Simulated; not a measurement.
# LiF (001) on Pd(100): work function and capacitance

Aim: how a film of LiF (001) changes the work function of Pd(100), and how thick it looks to a field.

Program: an electronic-structure code. Level of theory: plane-wave DFT, PBE-D3(BJ), built-in PAW. Results are calculated unless marked as measured.

### 1. The structure

The cell holds 4 atoms: 4 Pd. Cell: a = 2.850 Å, b = 2.850 Å, c = 23.672 Å, α = 90.0°, β = 90.0°, γ = 90.0°. Vacuum lies along c.

### 2. The bare metal

The metal alone, strained to the film's lattice, gives the work function from which the change is counted. The dipole correction removes the false field that a one-sided slab makes across the periodic vacuum, so each face gets a flat vacuum level of its own.

The input, input.yaml:

```yaml
crystal:
  lattice:
    - [2.84964033, 0.0, 0.0]
    - [0.0, 2.84964033, 0.0]
    - [0.0, 0.0, 23.6722648962]
  atoms:
    - { symbol: Pd, position: [0.5, 0.5, 0.3801917577] }
    - { symbol: Pd, position: [0.0, 0.0, 0.4600639192] }
    - { symbol: Pd, position: [0.5, 0.5, 0.5399360808] }
    - { symbol: Pd, position: [0.0, 0.0, 0.6198082423] }
kpoints:
  mp_grid: { grid: [12, 12, 1] }
hamiltonian:
  xc: pbe
  dispersion: d3bj
scf:
  occupations: { method: fermi_dirac, width: 0.1 }
  convergence: { dr2_threshold: 1.0e-09 }
efield:
  axis: 3
  dipole_correction: true
  ramp_position: 0.97
  ramp_width: 0.06
relax:
  f_tol: 0.01
  max_steps: 90
  constraints: [{ sites: [0, 1] }]
output:
  write_potential: true
  write_density: true
  volumetric_format: npy
```

On the command line:

```sh
$ dft run input.yaml --threads 4 --pin off --max-ram 8192MiB --backend cpu --events-out ev --progress --plain --runs-dir out
```

Numbers of over 12 decimals in the logs are rounded to 6 here.

Log:

```text
Engine: dft, x86_64-unknown-linux-gnu
Pseudopotentials: kind: paw
Pseudopotential: Pd, paw, valence charge 18, recommended cutoff 420 eV (normal), Pd.paw
Functional definition: PBE
  parameter kappa = 0.804
  parameter beta = 0.066725
  exchange = pbe_x(kappa = kappa, mu = beta*pi^2/3)
  correlation = pbe_c(beta = beta)
Crystal: 4 atoms, lattice volume = 192.229 Å³
Basis set: ecut = 420 eV, 3739 PW (Γ), exchange–correlation on 40×40×320 points (8 copies of the dense FFT grid, shifted against one another)
Bands: 44, of which v1, the nominal top of the filled ones, is band 36 counted from 1 (35 counted from 0)
Symmetry: 8 space group operations
k-points: 28 of 144
Non-local potential: Pd, projectors of the file, l = 0: 2, l = 1: 2, l = 2: 2, l = 3: 1
PAW form: soft (Blöchl's): semilocal exchange-correlation on the pseudo side does not see the compensation charge
PAW one-centre angular grid: Pd, 590 points (default); XC on 64 Gauss nodes
Initial density: superposition of atomic densities (neutral atoms: chi_scale 0, normalization atom), corrected by the library's trained network
Initial wavefunctions: pseudopotential atomic-orbital guess
Functional: x = pbe(κ = 0.804, μ = 0.219515), c = pbe(β = 0.066725)
SCF iter   1: F=—  HF=-27891.767950 eV  |F-HF|=—  |Δ(HF+E_count)|=         —  Δρ=7.31e-3  dr2=5.34e-1  ethr=1.77e-3  p=0.000 e·Å  D=1.71e-13 V/Å  ΔV_dip=-0.00 eV  dr2_dipole=7.36e-9  V_vac-E_F(+/−)=4.77/4.77 eV  ⟨swp⟩=8.5  Hψ=5462  notcnv=0  defer=12
efield: sawtooth ramp at fractional position 0.9700 (set: `efield.ramp_position`, or a place that a band, a saddle search or an elastic batch's reference lends), width 0.0600; the density the first Hamiltonian is built on has a dipole p = 0.000 e·Å; the dipole correction subtracts the counter field D = 1.71e-13 V/Å, which shifts the + side's vacuum level by -0.00 eV against the − side's; the planar-averaged density in the ramp window peaks in size at 7.9e-6 e/Å³
preconditioner: auto → LDOS  [metal: Δε(μ)=0.009 eV  Ē_g=6.727 eV  σ=0.100 eV  W_gap=0.02  n_scr=36 (ndim 8)  ℏωp=16.9 eV  f_vac=0.622  D(μ)=8.42/eV (n_scr^D=72)  β→1.0]
SCF iter   2: F=—  HF=-27891.756738 eV  |F-HF|=—  |Δ(HF+E_count)|=   1.12e-2  Δρ=5.75e-3  dr2=9.53e-2  ethr=7.42e-4  p=-0.000 e·Å  D=-3.59e-5 V/Å  ΔV_dip=0.00 eV  dr2_dipole=1.88e-8  V_vac-E_F(+/−)=5.06/5.06 eV  ⟨swp⟩=2.7  Hψ=1636  notcnv=0  defer=36
SCF iter   3: F=—  HF=-27891.751225 eV  |F-HF|=—  |Δ(HF+E_count)|=   5.51e-3  Δρ=2.08e-3  dr2=5.76e-2  ethr=1.32e-4  p=-0.000 e·Å  D=-1.80e-6 V/Å  ΔV_dip=0.00 eV  dr2_dipole=7.12e-11  V_vac-E_F(+/−)=4.98/4.98 eV  ⟨swp⟩=2.0  Hψ=1926  notcnv=0  defer=36
SCF iter   4: F=—  HF=-27891.748643 eV  |F-HF|=—  |Δ(HF+E_count)|=   2.58e-3  Δρ=8.76e-4  dr2=1.85e-3  ethr=8.00e-5  p=0.000 e·Å  D=6.23e-7 V/Å  ΔV_dip=-0.00 eV  dr2_dipole=1.10e-10  V_vac-E_F(+/−)=5.04/5.04 eV  ⟨swp⟩=1.6  Hψ=1228  notcnv=0  defer=36
SCF iter   5: F=—  HF=-27891.748830 eV  |F-HF|=—  |Δ(HF+E_count)|=   1.88e-4  Δρ=2.73e-4  dr2=1.11e-4  ethr=2.58e-6  p=0.000 e·Å  D=2.00e-6 V/Å  ΔV_dip=-0.00 eV  dr2_dipole=9.37e-13  V_vac-E_F(+/−)=5.05/5.05 eV  ⟨swp⟩=2.1  Hψ=1710  notcnv=0  defer=36
SCF iter   6: F=—  HF=-27891.748955 eV  |F-HF|=—  |Δ(HF+E_count)|=   1.25e-4  Δρ=4.11e-5  dr2=4.89e-6  ethr=1.54e-7  p=0.000 e·Å  D=8.73e-7 V/Å  ΔV_dip=-0.00 eV  dr2_dipole=7.00e-11  V_vac-E_F(+/−)=5.04/5.04 eV  ⟨swp⟩=2.0  Hψ=1781  notcnv=0  defer=36
SCF iter   7: F=—  HF=-27891.749023 eV  |F-HF|=—  |Δ(HF+E_count)|=   6.86e-5  Δρ=1.52e-5  dr2=7.18e-7  ethr=6.79e-9  p=0.000 e·Å  D=1.26e-7 V/Å  ΔV_dip=-0.00 eV  dr2_dipole=3.52e-12  V_vac-E_F(+/−)=5.04/5.04 eV  ⟨swp⟩=2.1  Hψ=1870  notcnv=0  defer=36
SCF iter   8: F=—  HF=-27891.749023 eV  |F-HF|=—  |Δ(HF+E_count)|=   3.31e-7  Δρ=8.12e-6  dr2=2.19e-7  ethr=9.97e-10  p=0.000 e·Å  D=1.39e-7 V/Å  ΔV_dip=-0.00 eV  dr2_dipole=1.51e-13  V_vac-E_F(+/−)=5.04/5.04 eV  ⟨swp⟩=2.1  Hψ=1781  notcnv=0  defer=36
SCF iter   9: F=—  HF=-27891.749023 eV  |F-HF|=—  |Δ(HF+E_count)|=   2.10e-8  Δρ=2.37e-6  dr2=1.37e-8  ethr=3.04e-10  p=0.000 e·Å  D=1.58e-8 V/Å  ΔV_dip=-0.00 eV  dr2_dipole=6.49e-16  V_vac-E_F(+/−)=5.04/5.04 eV  ⟨swp⟩=2.4  Hψ=1846  notcnv=0  defer=36
SCF iter  10: F=-27891.749024 eV  HF=-27891.749023 eV  |F-HF|=1.44e-8  |Δ(HF+E_count)|=   3.05e-8  Δρ=6.81e-7  dr2=8.70e-10  ethr=1.39e-12  p=-0.000 e·Å  D=-5.06e-10 V/Å  ΔV_dip=0.00 eV  dr2_dipole=6.36e-15  V_vac-E_F(+/−)=5.04/5.04 eV  ⟨swp⟩=6.3  Hψ=8463  notcnv=0
SCF 1 converged in 10 iterations: F = -27891.749024 eV  dr2 = 8.70e-10
  greatest PAW one-centre occupation: 0.999 electrons in one spin orbital (limit 2), on the Pd atom at site 0 (counted from 0), in its partial waves of l = 0
relax step   1: F+E_penalty+E_count = -27891.74902351 eV  Δ(F+E_penalty+E_count) = +0.000e0 eV  max|allowed force component| = 2.376e-1 eV/Å  Δτ_max = 0.0000 Å  (10 SCF iters, accepted)
Initial density: handed on by an earlier stage of this run
Initial wavefunctions: those handed on with the density
iter 1 solved again at ethr=1.15e-3 eV; its pass at ethr=3.10e-3 eV (dr2=8.25e-1 eV) is discarded
SCF iter   1: F=—  HF=-27891.803799 eV  |F-HF|=—  |Δ(HF+E_count)|=         —  Δρ=1.15e-2  dr2=7.60e-1  ethr=1.15e-3  p=-0.000 e·Å  D=-1.65e-8 V/Å  ΔV_dip=0.00 eV  dr2_dipole=1.47e-1  V_vac-E_F(+/−)=4.98/4.98 eV  ⟨swp⟩=1.0  Hψ=4630  notcnv=0  defer=36
efield: sawtooth ramp at fractional position 0.9700 (set: `efield.ramp_position`, or a place that a band, a saddle search or an elastic batch's reference lends), width 0.0600; the density the first Hamiltonian is built on has a dipole p = -0.000 e·Å; the dipole correction subtracts the counter field D = -1.65e-8 V/Å, which shifts the + side's vacuum level by +0.00 eV against the − side's; the planar-averaged density in the ramp window peaks in size at 3.6e-6 e/Å³
preconditioner: auto → LDOS  [metal: Δε(μ)=0.008 eV  Ē_g=6.873 eV  σ=0.100 eV  W_gap=0.02  n_scr=36 (ndim 8)  ℏωp=16.9 eV  f_vac=0.626  D(μ)=7.60/eV (n_scr^D=64)  β→1.0]
SCF iter   2: F=—  HF=-27891.794128 eV  |F-HF|=—  |Δ(HF+E_count)|=   9.67e-3  Δρ=6.24e-3  dr2=2.37e-1  ethr=1.06e-3  p=-0.011 e·Å  D=-1.06e-2 V/Å  ΔV_dip=0.25 eV  dr2_dipole=4.74e-2  V_vac-E_F(+/−)=5.28/5.03 eV  ⟨swp⟩=2.4  Hψ=1975  notcnv=0  defer=36
SCF iter   3: F=—  HF=-27891.763443 eV  |F-HF|=—  |Δ(HF+E_count)|=   3.07e-2  Δρ=2.84e-3  dr2=3.49e-2  ethr=3.29e-4  p=0.001 e·Å  D=1.37e-3 V/Å  ΔV_dip=-0.03 eV  dr2_dipole=2.83e-3  V_vac-E_F(+/−)=4.99/5.02 eV  ⟨swp⟩=2.3  Hψ=2011  notcnv=0  defer=36
[...]
SCF iter  11: F=—  HF=-27891.759460 eV  |F-HF|=—  |Δ(HF+E_count)|=   5.49e-8  Δρ=1.13e-6  dr2=4.59e-9  ethr=1.87e-11  p=0.000 e·Å  D=6.60e-5 V/Å  ΔV_dip=-0.00 eV  dr2_dipole=1.62e-11  V_vac-E_F(+/−)=5.03/5.03 eV  ⟨swp⟩=2.2  Hψ=1697  notcnv=0  defer=36
SCF iter  12: F=—  HF=-27891.759460 eV  |F-HF|=—  |Δ(HF+E_count)|=   1.12e-8  Δρ=5.31e-7  dr2=1.03e-9  ethr=6.38e-12  p=0.000 e·Å  D=6.60e-5 V/Å  ΔV_dip=-0.00 eV  dr2_dipole=2.12e-11  V_vac-E_F(+/−)=5.03/5.03 eV  ⟨swp⟩=2.3  Hψ=1703  notcnv=0  defer=36
SCF iter  13: F=-27891.759460 eV  HF=-27891.759460 eV  |F-HF|=1.71e-9  |Δ(HF+E_count)|=   2.03e-9  Δρ=1.92e-7  dr2=1.51e-10  ethr=1.39e-12  p=0.000 e·Å  D=6.60e-5 V/Å  ΔV_dip=-0.00 eV  dr2_dipole=6.21e-12  V_vac-E_F(+/−)=5.03/5.03 eV  ⟨swp⟩=7.3  Hψ=6547  notcnv=0
SCF 2 converged in 13 iterations: F = -27891.759460 eV  dr2 = 1.51e-10
  greatest PAW one-centre occupation: 0.999 electrons in one spin orbital (limit 2), on the Pd atom at site 3 (counted from 0), in its partial waves of l = 0
relax step   2: F+E_penalty+E_count = -27891.75945974 eV  Δ(F+E_penalty+E_count) = -1.044e-2 eV  max|allowed force component| = 1.214e-1 eV/Å  Δτ_max = 0.1437 Å  (13 SCF iters, accepted)
SCF iter   1: F=—  HF=-27891.765043 eV  |F-HF|=—  |Δ(HF+E_count)|=         —  Δρ=2.76e-3  dr2=2.80e-2  ethr=8.79e-4  p=0.000 e·Å  D=6.58e-5 V/Å  ΔV_dip=-0.00 eV  dr2_dipole=3.61e-3  V_vac-E_F(+/−)=5.04/5.04 eV  ⟨swp⟩=3.9  Hψ=2534  notcnv=0  defer=36
efield: sawtooth ramp at fractional position 0.9700 (set: `efield.ramp_position`, or a place that a band, a saddle search or an elastic batch's reference lends), width 0.0600; the density the first Hamiltonian is built on has a dipole p = 0.000 e·Å; the dipole correction subtracts the counter field D = 6.58e-5 V/Å, which shifts the + side's vacuum level by -0.00 eV against the − side's; the planar-averaged density in the ramp window peaks in size at 2.3e-6 e/Å³
preconditioner: auto → LDOS  [metal: Δε(μ)=0.011 eV  Ē_g=6.913 eV  σ=0.100 eV  W_gap=0.03  n_scr=36 (ndim 8)  ℏωp=16.9 eV  f_vac=0.626  D(μ)=7.98/eV (n_scr^D=72)  β→1.0]
SCF iter   2: F=—  HF=-27891.764860 eV  |F-HF|=—  |Δ(HF+E_count)|=   1.82e-4  Δρ=1.77e-3  dr2=1.91e-2  ethr=3.89e-5  p=0.003 e·Å  D=3.20e-3 V/Å  ΔV_dip=-0.08 eV  dr2_dipole=3.70e-3  V_vac-E_F(+/−)=4.96/5.04 eV  ⟨swp⟩=2.0  Hψ=2206  notcnv=0  defer=36
SCF iter   3: F=—  HF=-27891.762131 eV  |F-HF|=—  |Δ(HF+E_count)|=   2.73e-3  Δρ=6.10e-4  dr2=2.37e-3  ethr=2.65e-5  p=0.000 e·Å  D=6.09e-5 V/Å  ΔV_dip=-0.00 eV  dr2_dipole=4.04e-4  V_vac-E_F(+/−)=5.03/5.04 eV  ⟨swp⟩=2.0  Hψ=1871  notcnv=0  defer=36
SCF iter   4: F=—  HF=-27891.761986 eV  |F-HF|=—  |Δ(HF+E_count)|=   1.46e-4  Δρ=2.83e-4  dr2=2.01e-4  ethr=3.29e-6  p=0.000 e·Å  D=1.26e-5 V/Å  ΔV_dip=-0.00 eV  dr2_dipole=5.97e-6  V_vac-E_F(+/−)=5.03/5.03 eV  ⟨swp⟩=2.0  Hψ=1719  notcnv=0  defer=36
SCF iter   5: F=—  HF=-27891.761941 eV  |F-HF|=—  |Δ(HF+E_count)|=   4.42e-5  Δρ=4.81e-5  dr2=8.63e-6  ethr=2.79e-7  p=0.000 e·Å  D=5.68e-5 V/Å  ΔV_dip=-0.00 eV  dr2_dipole=2.35e-6  V_vac-E_F(+/−)=5.03/5.03 eV  ⟨swp⟩=2.7  Hψ=2204  notcnv=0  defer=36
SCF iter   6: F=—  HF=-27891.762017 eV  |F-HF|=—  |Δ(HF+E_count)|=   7.57e-5  Δρ=2.10e-5  dr2=1.60e-6  ethr=1.20e-8  p=0.000 e·Å  D=3.76e-5 V/Å  ΔV_dip=-0.00 eV  dr2_dipole=1.95e-7  V_vac-E_F(+/−)=5.03/5.03 eV  ⟨swp⟩=1.7  Hψ=1504  notcnv=0  defer=36
SCF iter   7: F=—  HF=-27891.762011 eV  |F-HF|=—  |Δ(HF+E_count)|=   5.74e-6  Δρ=1.07e-5  dr2=4.85e-7  ethr=2.23e-9  p=0.000 e·Å  D=4.63e-5 V/Å  ΔV_dip=-0.00 eV  dr2_dipole=2.77e-9  V_vac-E_F(+/−)=5.03/5.03 eV  ⟨swp⟩=1.4  Hψ=1238  notcnv=0  defer=36
SCF iter   8: F=—  HF=-27891.762011 eV  |F-HF|=—  |Δ(HF+E_count)|=   1.22e-7  Δρ=4.44e-6  dr2=9.67e-8  ethr=6.74e-10  p=0.000 e·Å  D=5.40e-5 V/Å  ΔV_dip=-0.00 eV  dr2_dipole=1.14e-9  V_vac-E_F(+/−)=5.03/5.03 eV  ⟨swp⟩=1.1  Hψ=1204  notcnv=0  defer=36
SCF iter   9: F=—  HF=-27891.762012 eV  |F-HF|=—  |Δ(HF+E_count)|=   1.46e-7  Δρ=1.45e-6  dr2=1.20e-8  ethr=1.34e-10  p=0.000 e·Å  D=5.46e-5 V/Å  ΔV_dip=-0.00 eV  dr2_dipole=7.03e-10  V_vac-E_F(+/−)=5.03/5.03 eV  ⟨swp⟩=2.1  Hψ=1548  notcnv=0  defer=36
SCF iter  10: F=—  HF=-27891.762012 eV  |F-HF|=—  |Δ(HF+E_count)|=   2.72e-8  Δρ=6.05e-7  dr2=1.11e-9  ethr=1.66e-11  p=0.000 e·Å  D=5.32e-5 V/Å  ΔV_dip=-0.00 eV  dr2_dipole=5.92e-14  V_vac-E_F(+/−)=5.03/5.03 eV  ⟨swp⟩=2.1  Hψ=1667  notcnv=0  defer=36
SCF iter  11: F=-27891.762012 eV  HF=-27891.762012 eV  |F-HF|=1.40e-9  |Δ(HF+E_count)|=   6.91e-9  Δρ=2.68e-7  dr2=4.58e-10  ethr=1.39e-12  p=0.000 e·Å  D=5.28e-5 V/Å  ΔV_dip=-0.00 eV  dr2_dipole=4.74e-13  V_vac-E_F(+/−)=5.03/5.03 eV  ⟨swp⟩=7.9  Hψ=6802  notcnv=0
SCF 3 converged in 11 iterations: F = -27891.762012 eV  dr2 = 4.58e-10
relax step   3: F+E_penalty+E_count = -27891.76201165 eV  Δ(F+E_penalty+E_count) = -2.552e-3 eV  max|allowed force component| = 3.230e-3 eV/Å  Δτ_max = 0.0419 Å  (11 SCF iters, accepted)
NSCF: frozen V_eff on 28 k-points
the band table was solved once a step of the walk had ended and its energy, with any forces and stress, was formed, with the checks that follow a solve (6762 applications of the Hamiltonian). They found nothing against the state; the energy, forces and stress were not computed again (output.eigenvalues in the input reference)
SCF converged after 11 iterations
Free energy (F): -27891.762012 eV
Harris-Foulkes:  -27891.762012 eV  (|F-HF|=1.40e-9)
Internal energy: -27891.507946 eV  (E = F + TS)
E sigma→0 (E₀):  -27891.634979 eV
Entropy (-TS):   -0.254066 eV (-63.517 meV/atom)
Fermi energy:    2.595857 eV
Dipole field:    D = 0.000052 V/Å  (p = 0.000055 e·Å, saw-weighted, corrected)
Work function:   Φ+ = 5.0311 eV   Φ− = 5.0323 eV
Levels:          The Fermi level and band energies are counted from a zero that moves with the ramp; work functions are not
--- Per-component energies (eV) ---
  E_band       = -1760.483281
  E_kinetic    = 2052.394754
  E_local      = -116605.443112  (includes V_loc(G=0)·N_el)
  E_nonlocal   = 871.060285
  E_hartree    = 57041.560559
  E_xc         = -671.263181
  E_vxc        = -841.626364  (∫ρ·V_xc dr)
  E_paw        = -15002.429394  (= ΣΔE_a)
  E_vpaw       = -1319.988096  (= ΣTr[D̂ρ^β])
  E_aug_tail   = 0.000807  (compensation charges beyond the density's cutoff)
  E_efield     = 0.000000  (sawtooth field / dipole correction)
  E_vefield    = 0.000146  (∫n·V_field dr)
  E_ewald      = 44424.424314
  E_disp       = -1.812978  (pairwise vdW)
  E_smearing   = -0.254066  (= −TS)
  E_closure    = -0.000000  (closes the sum)
  Σ components = -27891.762012   (vs F -27891.762012, Δ=0.00e0)
--- Forces (eV/Å), atoms counted from 1 ---
  atom   1  Pd     0.00000000     0.00000000     0.23049949
  atom   2  Pd     0.00000000     0.00000000    -0.23382270
  atom   3  Pd     0.00000000     0.00000000     0.00009575
  atom   4  Pd     0.00000000     0.00000000     0.00322954
  max |Σ_I F_I| component: 2.09e-6 eV/Å
--- Band table (eV; the first three rows and the last of 28) ---
  k-point 0: bands = [... 32 lower, 1.9499, 1.9499, 2.0107, 2.3253, 2.5529, 2.6770, 2.6770, 4.0909, ... 4 higher]
  k-point 1: bands = [... 32 lower, 1.7808, 2.1037, 2.1083, 2.2254, 2.5083, 2.5329, 2.7180, 4.3931, ... 4 higher]
  k-point 2: bands = [... 32 lower, 1.6551, 1.7187, 2.0777, 2.0935, 2.5177, 2.7359, 2.8891, 5.0759, ... 4 higher]
  k-point 27: bands = [... 32 lower, 2.5762, 2.6085, 2.9555, 3.0029, 6.6127, 6.6127, 9.1672, 9.1672, ... 4 higher]
--- Relaxed structure (3 steps of the walk, 3 accepted, 0 SCFs on fresh bases) ---
  F+E_penalty+E_count = -27891.76201165 eV   max|allowed force component| = 3.230e-3 eV/Å
  atoms:
    - { symbol: Pd, position: [0.5, 0.5, 0.380192] }
    - { symbol: Pd, position: [0.0, 0.0, 0.460064] }
    - { symbol: Pd, position: [0.5, 0.5, 0.537648] }
    - { symbol: Pd, position: [0, 0.0, 0.615507] }
```

Run time: 18 s. Hardware: 4 threads of Intel Xeon at 2.70GHz, shared host; peak memory 0.59 GiB.

Relaxation path:

```tsv
step	energy less that of the first step (eV)	largest force component (eV/Å)
1	0.0000	0.2376
2	-0.0104	0.1214
3	-0.0130	0.0032
```

Forces are held to the 8 operations that the run works with; a distortion that breaks them can't arise in this run.

The atoms that moved most (Å):

```tsv
atom	dx	dy	dz	length
Pd4	0.000	0.000	-0.102	0.102
Pd3	0.000	0.000	-0.054	0.054
```

The relaxed structure:

```xyz
4
Lattice="2.8496 0.0000 0.0000 0.0000 2.8496 0.0000 0.0000 0.0000 23.6723" Properties=species:S:1:pos:R:3
Pd    1.4248    1.4248    9.0000
Pd    0.0000    0.0000   10.8908
Pd    1.4248    1.4248   12.7274
Pd    0.0000    0.0000   14.5704
```

This step gave:

```
energy at zero smearing   : -27891.6350 eV
work function, upper face : 5.031 eV
dipole along the normal   : 5.51e-5 e·Å
```

Running mean over 1.891 and then 2.015 Å of the planar mean; the ramp of the sawtooth is left out. Electron's electrostatic potential energy less the Fermi level against z:

```tsv
z (Å)	electron's electrostatic potential energy less the Fermi level (eV)
3.0	5.03
3.5	5.03
4.0	5.03
4.5	5.03
5.0	5.03
5.5	5.01
6.0	4.94
6.5	4.66
7.0	3.65
7.5	1.54
8.0	-1.31
8.5	-4.18
9.0	-6.40
9.5	-7.52
10.0	-7.86
10.5	-8.03
11.0	-8.21
11.5	-8.34
12.0	-8.39
12.5	-8.38
13.0	-8.31
13.5	-8.19
14.0	-7.89
14.5	-6.85
15.0	-4.65
15.5	-1.76
16.0	1.16
16.5	3.41
17.0	4.57
17.5	4.91
18.0	5.00
18.5	5.02
19.0	5.03
19.5	5.03
20.0	5.03
20.5	5.03
```

The relaxation took 3 steps and lowered the energy by 0.013 eV; the largest force on the free atoms ends at 0.0032 eV/Å.

The work function of the upper face is 5.03 eV.

(Continued in part 2 of 5.)

[Logs are printed without paths, hosts, clocks, repeated set-up lines and the standing remarks that a program may print on its own settings, such as how far it seeks lower states.]

[Hosts, paths, dates, database ids (printed as entryN), source tags and the programs' standing remarks are cut or masked in the printed files.]

[Maps of the electrostatic potential energy from the program leave out the sawtooth potential of an applied field or a dipole correction, so their vacuum need not be flat; planar profiles and work functions include it.]
